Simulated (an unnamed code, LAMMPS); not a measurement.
# Liquid aqueous KCl at 333 K (200 atoms): from LDA to hybrid functionals, part 3 of 4

What does exact exchange change in liquid aqueous KCl at 333 K (200 atoms)?

unnamed code; Kohn-Sham DFT, PBE, PAW (set soft_2), plane waves.

The cell: 62 O, 124 H, 7 K and 7 Cl. The network of contacts between molecules at the start is that of the classical potential that made the cell. The functional has no dispersion term. Sampling is at Γ alone, for a cell whose shortest periodic width is 13 Å.

So far. Step 6 (Functional LDA): Forces differ from the reference by 165 meV/Å r.m.s., 31 % of their size; the pressure by -1.9 GPa and the gap by -0.29 eV. Step 7 (Functional PBE0): Forces differ from the reference by 347 meV/Å r.m.s., 66 % of their size; the pressure by -1.9 GPa and the gap by +2.3 eV. It took 75 s and 16 cycles; the reference's time can't be set against it, since the two runs asked for unlike analyses.

## 8. Functional PBEsol

PBEsol restores the gradient expansion of exchange for slowly varying densities and usually gives shorter bonds in solids than PBE.

This step: Kohn-Sham DFT, PBEsol, PAW (set soft_2), plane waves (unnamed code).

Input file input.yaml:

```yaml
crystal:
  lattice:
    - [13.14612, 0.0, 0.0]
    - [0.0, 13.14612, 0.0]
    - [0.0, 0.0, 13.14612]
  atoms:
    [... the 200 atom lines of step 3 ...]
kpoints:
  mp_grid: { grid: [1, 1, 1] }
hamiltonian:
  xc: pbesol
scf:
  occupations: { method: fixed }
output:
  forces: true
  stress: true
  populations: true
  dos:
    method: { smearing: { sigma: 0.08 } }
    de: 0.1
    projected: { site_lists: { Cl: [Cl], H: [H], K: [K], O: [O] } }
  eigenvalues: true
```

Command:

```console
$ dft run input.yaml --threads 6 --pin off --max-ram 102400MiB --backend cuda --events-out ev --progress --plain --runs-dir out
```

Numbers of over 12 decimals in the logs are rounded to 6 here.

What it wrote:

```text
[...]
GPU FFT provider: cuFFT
GPU libraries: cuBLAS 13.8.2, cuFFT 12.4.0, cuSOLVER 12.3.4
Crystal: 200 atoms, lattice volume = 2271.919 Å³
Basis set: ecut = 420 eV, 44299 PW (Γ), exchange–correlation on 180×180×180 points (8 copies of the dense FFT grid, shifted against one another)
Bands: 504, of which v1, the nominal top of the filled ones, is band 304 counted from 1 (303 counted from 0)
Symmetry: 1 space group operations
[...]
k-points: 1
[...]
GPU buffer pool allocated for 729000 grid points (all kernels)
[...]
SCF iter   1: F=—  HF=-54802.954042 eV  |F-HF|=—  |Δ(HF+E_count)|=         —  Δρ=5.57e-3  dr2=5.86e-1  ethr=1.77e-3  ⟨swp⟩=5.0  Hψ=1800  notcnv=0  defer=197
[...]
SCF iter   9: F=—  HF=-54802.745859 eV  |F-HF|=—  |Δ(HF+E_count)|=   2.20e-7  Δρ=2.30e-6  dr2=1.04e-7  ethr=1.15e-10  ⟨swp⟩=3.0  Hψ=607  notcnv=0  defer=193
SCF iter  10: F=-54802.745859 eV  HF=-54802.745859 eV  |F-HF|=1.18e-8  |Δ(HF+E_count)|=   4.49e-8  Δρ=4.73e-7  dr2=5.91e-9  ethr=1.64e-11  ⟨swp⟩=16.0  Hψ=3542  notcnv=0
SCF 1 converged in 10 iterations: F = -54802.745859 eV  dr2 = 5.91e-9
[...]
SCF converged after 10 iterations
Free energy (F): -54802.745859 eV
[...]
Internal energy: -54802.745859 eV  (E = F + TS)
E sigma→0 (E₀):  -54802.745859 eV
Fermi energy:    -1.542096 eV
[...]
Σ components = -54802.745859   (vs F -54802.745859, Δ=0.00e0)
--- Forces (eV/Å), atoms counted from 1 ---
  atom   1  O      0.46297224     0.35777058    -0.34791629
  atom   2  H     -1.28688589     0.05125526    -0.40647214
  atom   3  H      0.91605617    -0.37722835     0.44600904
  atom   4  O      0.14602984     0.86106858     0.16620809
[...]
atom 200  Cl     0.08240799    -0.36214306     0.07282630
  max |Σ_I F_I| component: 3.63e-5 eV/Å
--- Stress (GPa, compression-positive) ---
       -2.696390       0.380613      -0.046412
        0.380613      -2.390959       0.051806
       -0.046412       0.051806      -1.971454
  P = ⅓ Tr σ = -2.3529 GPa (-23.529 kbar)
--- Band table (eV) ---
[...]
--- Löwdin populations: 200 sites ---
  site symbol       q [e]
     0      O      6.6723
     1      H      0.5947
     2      H      0.5971
[...]
199     Cl      7.5135
  spilling = 0.009535 (of n_electrons = 608.000000)
```

It took 4.2 s on 1 × NVIDIA H100 80GB HBM3 with 6 threads of AMD EPYC 7R13 (Zen 3), shared host; peak memory 1.3 GiB.

That memory is the host's; the program planned up to 5.6 GiB on the GPU.

Forces differ from the reference by 96 meV/Å r.m.s., 18 % of their size; the pressure by -0.67 GPa and the gap by -0.039 eV.

## 9. Functional B3LYP

B3LYP mixes in a fifth of exact exchange at all ranges, with LYP correlation.

This step: Kohn-Sham DFT, B3LYP, PAW (set soft_2), plane waves (unnamed code).

Changes to input.yaml since step 8:

```diff
@@ -10,3 +10,3 @@
 hamiltonian:
-  xc: pbesol
+  xc: b3lyp
 scf:
```

What it wrote:

```text
[...]
GPU FFT provider: cuFFT
GPU libraries: cuBLAS 13.8.2, cuFFT 12.4.0, cuSOLVER 12.3.4
Crystal: 200 atoms, lattice volume = 2271.919 Å³
Basis set: ecut = 420 eV, 44299 PW (Γ), exchange–correlation on 180×180×180 points (8 copies of the dense FFT grid, shifted against one another)
Bands: 504, of which v1, the nominal top of the filled ones, is band 304 counted from 1 (303 counted from 0)
Symmetry: 1 space group operations
[...]
k-points: 1
[...]
GPU buffer pool allocated for 729000 grid points (all kernels)
[...]
SCF iter   1: F=—  HF=-56322.755278 eV  |F-HF|=—  |Δ(HF+E_count)|=         —  Δρ=1.58e-1  dr2=6.64e2  ethr=1.77e-3  ⟨swp⟩=10.0  Hψ=3583  notcnv=0  reapply=1
[...]
SCF iter  27: F=—  HF=-55716.783360 eV  |F-HF|=—  |Δ(HF+E_count)|=   5.67e-4  Δρ=5.18e-4  dr2=4.17e-3  ethr=1.10e-6  ⟨swp⟩=3.0  Hψ=1115  notcnv=0
SCF iter  28: F=-55716.782594 eV  HF=-55716.782800 eV  |F-HF|=2.06e-4  |Δ(HF+E_count)|=   5.60e-4  Δρ=1.71e-4  dr2=4.38e-4  ethr=6.86e-7  ⟨swp⟩=3.0  Hψ=1153  notcnv=0
SCF 1 stopped early in 28 iterations: F = -55716.782594 eV  dr2 = 4.38e-4
[...]
GPU FFT provider: cuFFT
GPU libraries: cuBLAS 13.8.2, cuFFT 12.4.0, cuSOLVER 12.3.4
[...]
GPU buffer pool allocated for 729000 grid points (all kernels)
[...]
Frozen-core exchange: fock
SCF iter   1: F=—  HF=-55741.930736 eV  |F-HF|=—  |Δ(HF+E_count)|=         —  Δρ=4.05e-3  dr2=2.63e-1  ethr=7.20e-7  ⟨swp⟩=11.0  Hψ=3771  notcnv=0  reapply=1
[...]
SCF iter   5: F=—  HF=-55741.955470 eV  |F-HF|=—  |Δ(HF+E_count)|=   1.45e-3  Δρ=1.41e-4  dr2=3.52e-4  ethr=3.31e-8  ⟨swp⟩=7.0  Hψ=1720  notcnv=0
SCF iter   6: F=-55741.955348 eV  HF=-55741.955369 eV  |F-HF|=2.13e-5  |Δ(HF+E_count)|=   1.00e-4  Δρ=3.89e-5  dr2=4.04e-5  ethr=3.31e-8  ⟨swp⟩=4.0  Hψ=1558  notcnv=0
SCF 2 stopped early in 6 iterations: F = -55741.955348 eV  dr2 = 4.04e-5
[...]
hybrid outer 1: dexx = +1.142e-1 eV, tail = 1.20e-4 eV
GPU FFT provider: cuFFT
GPU libraries: cuBLAS 13.8.2, cuFFT 12.4.0, cuSOLVER 12.3.4
GPU buffer pool allocated for 729000 grid points (all kernels)
[...]
Frozen-core exchange: fock
SCF iter   1: F=—  HF=-55741.954996 eV  |F-HF|=—  |Δ(HF+E_count)|=         —  Δρ=1.95e-5  dr2=4.07e-6  ethr=9.89e-8  ⟨swp⟩=7.0  Hψ=1279  notcnv=0
[...]
SCF iter   4: F=-55741.954997 eV  HF=-55741.954997 eV  |F-HF|=7.20e-9  |Δ(HF+E_count)|=   2.17e-7  Δρ=9.65e-7  dr2=1.16e-8  ethr=5.27e-11  ⟨swp⟩=4.0  Hψ=1539  notcnv=0
SCF 3 converged in 4 iterations: F = -55741.954997 eV  dr2 = 1.16e-8
[...]
Free energy (F): -55741.954997 eV
Frozen-core exchange: fock
[...]
Internal energy: -55741.954997 eV  (E = F + TS)
E sigma→0 (E₀):  -55741.954997 eV
Fermi energy:    -2.705738 eV
[...]
Σ components = -55741.954997   (vs F -55741.954997, Δ=7.28e-12)
--- Forces (eV/Å), atoms counted from 1 ---
  atom   1  O      0.70503210     0.96230751    -0.72099985
  atom   2  H     -1.84152558    -0.06155939    -0.37952192
  atom   3  H      1.22493089    -0.81050960     0.79250122
  atom   4  O      0.86606643     0.85739690     0.39004400
[...]
atom 200  Cl     0.11356411    -0.41166070     0.05557019
  max |Σ_I F_I| component: 1.64e-4 eV/Å
--- Stress (GPa, compression-positive) ---
       -3.240260       0.496341      -0.008279
        0.496341      -2.902929       0.100504
       -0.008279       0.100504      -2.597315
  P = ⅓ Tr σ = -2.9135 GPa (-29.135 kbar)
--- Band table (eV) ---
[...]
--- Löwdin populations: 200 sites ---
  site symbol       q [e]
     0      O      6.6819
     1      H      0.5935
     2      H      0.5923
[...]
199     Cl      7.5514
  spilling = 0.009450 (of n_electrons = 608.000000)
```

Wall time 82 s (1 × NVIDIA H100 80GB HBM3 with 6 threads); peak memory 6.1 GiB; 6 min of CPU time.

That memory is the host's; the program planned up to 6.9 GiB on the GPU.

Forces differ from the reference by 313 meV/Å r.m.s., 60 % of their size; the pressure by -1.2 GPa and the gap by +1.7 eV. It took 82 s and 38 cycles; the reference's time can't be set against it, since the two runs asked for unlike analyses.

## 10. A changed input

A doubtful change is made on purpose, to see how the program answers.

This step: Kohn-Sham DFT, PBE, PAW (set soft_2), plane waves (unnamed code).

Input file input.yaml:

```yaml
crystal:
  lattice:
    - [13.14612, 0.0, 0.0]
    - [0.0, 13.14612, 0.0]
    - [0.0, 0.0, 13.14612]
  atoms:
    - { symbol: O, position: [0.75984, 0.75901, 0.1738], spin: 2.0 }
    - { symbol: H, position: [0.83434, 0.77418, 0.17162] }
    - { symbol: H, position: [0.72215, 0.81116, 0.13323] }
    - { symbol: O, position: [0.53272, 0.62272, 0.09984] }
    - { symbol: H, position: [0.57762, 0.5617, 0.10661] }
    - { symbol: H, position: [0.57451, 0.68588, 0.10699] }
    - { symbol: O, position: [0.36264, 0.45045, 0.76638] }
    - { symbol: H, position: [0.38374, 0.44901, 0.69332] }
    - { symbol: H, position: [0.41646, 0.41764, 0.80897] }
    - { symbol: O, position: [0.5676, 0.60583, 0.52148] }
    - { symbol: H, position: [0.52944, 0.54594, 0.54876] }
    - { symbol: H, position: [0.54442, 0.66898, 0.55697] }
    - { symbol: O, position: [0.60847, 0.06268, 0.12982] }
    - { symbol: H, position: [0.53524, 0.04211, 0.12936] }
    - { symbol: H, position: [0.6508, 0.00639, 0.10108] }
    - { symbol: O, position: [0.8081, 0.71204, 0.70509] }
    - { symbol: H, position: [0.8253, 0.69983, 0.77817] }
    - { symbol: H, position: [0.79268, 0.64569, 0.67124] }
    - { symbol: O, position: [0.72245, 0.51364, 0.87961] }
    - { symbol: H, position: [0.76069, 0.57336, 0.90715] }
    - { symbol: H, position: [0.73967, 0.45162, 0.92014] }
    - { symbol: O, position: [0.31302, 0.20122, 0.11989] }
    - { symbol: H, position: [0.36569, 0.15163, 0.09638] }
    - { symbol: H, position: [0.26382, 0.21462, 0.06344] }
    - { symbol: O, position: [0.10955, 0.50593, 0.16113] }
    - { symbol: H, position: [0.08101, 0.54473, 0.10225] }
    - { symbol: H, position: [0.09178, 0.43231, 0.15398] }
    - { symbol: O, position: [0.58652, 0.15206, 0.31447] }
    - { symbol: H, position: [0.52347, 0.19447, 0.31786] }
    - { symbol: H, position: [0.59282, 0.12149, 0.2451] }
    - { symbol: O, position: [0.88974, 0.52008, 0.4061] }
    - { symbol: H, position: [0.83866, 0.54552, 0.3558] }
    [... 162 atom lines left out ...]
    - { symbol: Cl, position: [0.38989, 0.95712, 0.11729] }
    - { symbol: Cl, position: [0.92898, 0.01162, 0.22683] }
    - { symbol: Cl, position: [0.94629, 0.07185, 0.62141] }
    - { symbol: Cl, position: [0.33079, 0.1025, 0.61974] }
    - { symbol: Cl, position: [0.33864, 0.72006, 0.61718] }
    - { symbol: Cl, position: [0.66188, 0.44314, 0.14338] }
kpoints:
  mp_grid: { grid: [1, 1, 1] }
hamiltonian:
  xc: pbe
scf:
  occupations: { method: fixed }
  max_iter: 100
output:
  forces: true
```

What it wrote:

```text
Error: inconsistent input (magnetization.spin_polarized): false but per-atom `spin:`, `per_species`, `initial_magnetization`, `magnetic_field`, or `spin_locking` is set
```

Elapsed: 0.05 s, on 6 threads; peak memory 0.045 GiB.

The run ended with an error.

The program's message: “Error: inconsistent input (magnetization.spin_polarized): false but per-atom `spin:`, `per_species`, `initial_magnetization`, `magnetic_field`, or `spin_locking` is set”

The fault in the input: a moment without spin polarisation (crystal.atoms[0].spin = 2.0 and starting moments = "other"). The fix is to switch spin polarisation on, or take the moment out.

## 11. All settings compared

Differences are against the plane-wave reference (Kohn-Sham DFT, PBE, PAW (set soft_2), plane waves), whose r.m.s. force component is 0.525 eV/Å. Times are for 1 × NVIDIA H100 80GB HBM3 with 6 threads of AMD EPYC 7R13 (Zen 3), shared host. The reference's time includes grids, which some other runs skip.

| run | Δ force, r.m.s. (meV/Å) | share of r.m.s. force (%) | Δ pressure (GPa) | Δ gap (eV) | cycles | time | host memory (GiB) | planned on the GPU (GiB) |
| --- | --- | --- | --- | --- | --- | --- | --- | --- |
| reference | - | - | - | - | 9 | 4.5 s | 1.3 | 5.6 |
| functional HSE06 | 346 | 65.8 | -1.92 | 1.54 | 15 | 68 s | 6.1 | 6.9 |
| functional r2SCAN (500 eV) | 255 | 48.5 | -2.02 | 0.599 | 9 | 6.1 s | 1.6 | 6.7 |
| functional LDA | 165 | 31.4 | -1.86 | -0.293 | 10 | 4.1 s | 1.3 | 5.6 |
| functional PBE0 | 347 | 66.1 | -1.94 | 2.31 | 16 | 75 s | 6.1 | 6.9 |
| functional PBEsol | 95.7 | 18.2 | -0.670 | -0.0391 | 10 | 4.2 s | 1.3 | 5.6 |
| functional B3LYP | 313 | 59.6 | -1.23 | 1.74 | 38 | 82 s | 6.1 | 6.9 |

## 12. The reference in detail

With the settings judged, the reference run is read for its physics.

Length of the force by element:

| element | coordination | atoms | mean length of the force (eV/Å) | spread | least | most |
| --- | --- | --- | --- | --- | --- | --- |
| Cl | all | 7 | 0.304 | 0.0752 | 0.226 | 0.432 |
| H | all | 124 | 0.975 | 0.315 | 0.147 | 1.62 |
| K | all | 7 | 0.347 | 0.114 | 0.200 | 0.511 |
| O | all | 62 | 0.685 | 0.273 | 0.062 | 1.33 |

Löwdin charges by element (they lack the spilled electrons, 0.029 e an atom on average):

| element | coordination | atoms | mean charge (e) | spread | least | most |
| --- | --- | --- | --- | --- | --- | --- |
| Cl | all | 7 | -0.575 | 0.0471 | -0.644 | -0.502 |
| H | all | 124 | 0.384 | 0.0152 | 0.349 | 0.425 |
| K | all | 7 | 0.829 | 0.0062 | 0.821 | 0.839 |
| O | all | 62 | -0.702 | 0.0304 | -0.767 | -0.630 |

States in the cell by windows of 1 eV, zero at the Fermi level; the larger projections on atomic orbitals stand beside the total:

| from (eV) | to (eV) | total | O p | H s | Cl p |
| --- | --- | --- | --- | --- | --- |
| -10 | -9 | 0.0 | 0.0 | 0.0 | 0.0 |
| -9 | -8 | 1.5 | 1.0 | 0.4 | 0.0 |
| -8 | -7 | 44.3 | 30.1 | 13.0 | 0.2 |
| -7 | -6 | 71.1 | 48.9 | 20.6 | 0.3 |
| -6 | -5 | 7.1 | 4.9 | 2.0 | 0.0 |
| -5 | -4 | 9.4 | 7.2 | 1.0 | 0.1 |
| -4 | -3 | 58.7 | 45.8 | 4.9 | 1.2 |
| -3 | -2 | 53.3 | 44.4 | 2.6 | 1.0 |
| -2 | -1 | 73.9 | 62.4 | 0.6 | 9.2 |
| -1 | 0 | 90.6 | 62.2 | 0.6 | 26.6 |
| 0 | 1 | 4.1 | 3.4 | 0.0 | 0.7 |
| 1 | 3 | 0.0 | 0.0 | 0.0 | 0.0 |
| 3 | 4 | 0.7 | 0.0 | 0.3 | 0.0 |
| 4 | 5 | 2.5 | 0.2 | 1.3 | 0.0 |

The curve was stored every 0.100 eV, coarse against its broadening of 0.08 eV, so these counts are rough.

With fixed occupations the program's Fermi level is the highest filled level; weight inside the gap is the broadening of levels at its edges.

Between -26 and -10 eV lie 180 more states.

The levels nearest the highest filled one (over half full), pooled over k-points and spins:

| level less the highest filled one (eV) | occupation |
| --- | --- |
| -0.251 | 2 |
| -0.102 | 2 |
| -0.0736 | 2 |
| -0.0275 | 2 |
| -0.0117 | 2 |
| 0 | 2 |
| 4.00 | 0 |
| 4.96 | 0 |
| 5.08 | 0 |
| 5.16 | 0 |
| 5.25 | 0 |
| 5.41 | 0 |

Valence density in the ab plane at fractional z = 0.106, with atoms of O and H and K and Cl within 0.2 Å of it. It is the smooth field of the valence electrons, not physical close to the nuclei.

Ten steps, logarithmic in the rise over the least value, from '0' (0.0 e/Å³) to '9' (6.1 e/Å³), each cell a mean:
```
0001232100136766642112233211123321110
0024666410135767642100000001233321000
0136787520123555432111100001222210000
0024665310011222111111110122211100000
1111222111222210000111111244322100000
3321100012333200000011100134432100012
5543100012332100001234210123332100134
6653200001221100124677520001110000235
5543100000123321247998520000000000124
2333210002467753247997521000000000012
1356532113689974223566522110000000000
1256653112578863100123344432100000000
0134542100134432211013467653200000000
0123321000001257753223567764210000000
0122210000001479986422355543111111000
2345421000001478875421123321112222111
3567642000112345432100012332112332112
2356642112455422100000123432111221111
0122211125799741000000233331001111100
0000000025799752000001233211011234310
0000000012456642000013443210012346531
0000000000112221001246875210001234320
0000000000012233212467996410000111110
0000000000124566532345677410001111111
```
Columns run along a (13.1 Å), rows up along b (13.1 Å). Atoms in or near the plane, at fractional coordinates: O at (0.53, 0.62), H at (0.58, 0.56), H at (0.57, 0.69), H at (0.65, 0.01), O at (0.31, 0.20), H at (0.37, 0.15), H at (0.08, 0.54), H at (0.91, 0.14), H at (0.11, 0.28), O at (0.43, 0.38), H at (0.50, 0.37), K at (0.34, 0.55), Cl at (0.39, 0.96).

Electrostatic potential energy in the ab plane at fractional z = 0.106, with atoms of O and H and K and Cl within 0.2 Å of it. With pseudopotentials it is smooth inside the atoms' cores, unlike the true potential.

Ten even steps from '0' (-40 eV) to '9' (5 eV), each cell a mean:
```
9999888999995000389999876899998789999
9987435789996100489999999999998789999
9985102689999767899999999999999999999
9987545789999999999999999988999999999
9999888999988899999999999866899999999
9999999999988999999999999988999999999
7789999999999999999976799999999999998
5579999999999999999630489999999999997
8889999999988889994002899999999999999
9988999999742268995102799999999999999
9841799998500027999850389999999999999
9974699998631158999988888899999999999
9998899999987889999999841269999999999
9998999999999985578999830158999999999
9999999999999930012489976689999999999
9998999999999841145689999999999999999
8864489999999867899999998778999999998
9985279999888999999999998779999999999
9999999998301599999999998999999999999
9999999998300168999999878999999998899
9999999999986248999999988999999971179
9999999999999889999886348999999997799
9999999999999999998652005899999999999
9999999999998645798777520589999999999
```
Columns run along a (13.1 Å; values clipped at the 3rd and 97th percentile), rows up along b (13.1 Å). Atoms in or near the plane, at fractional coordinates: O at (0.53, 0.62), H at (0.58, 0.56), H at (0.57, 0.69), H at (0.65, 0.01), O at (0.31, 0.20), H at (0.37, 0.15), H at (0.08, 0.54), H at (0.91, 0.14), H at (0.11, 0.28), O at (0.43, 0.38), H at (0.50, 0.37), K at (0.34, 0.55), Cl at (0.39, 0.96).

Mean Löwdin charges: Cl -0.57, H +0.38, K +0.83, O -0.70 e (they miss 0.96 % of the electrons, so they add up to more than the cell's charge). The largest share in the top eV of filled states is O p (70 % of the projected weight), and in the lowest eV of empty states H s (57 % of the projected weight).

[end of part 3 of 4]

[Logs are printed without paths, hosts, clocks, repeated set-up lines and the standing remarks that a program may print on its own settings, such as how far it seeks lower states.]

[Hosts, paths, dates, database ids (printed as entryN), source tags and the programs' standing remarks are cut or masked in the printed files.]
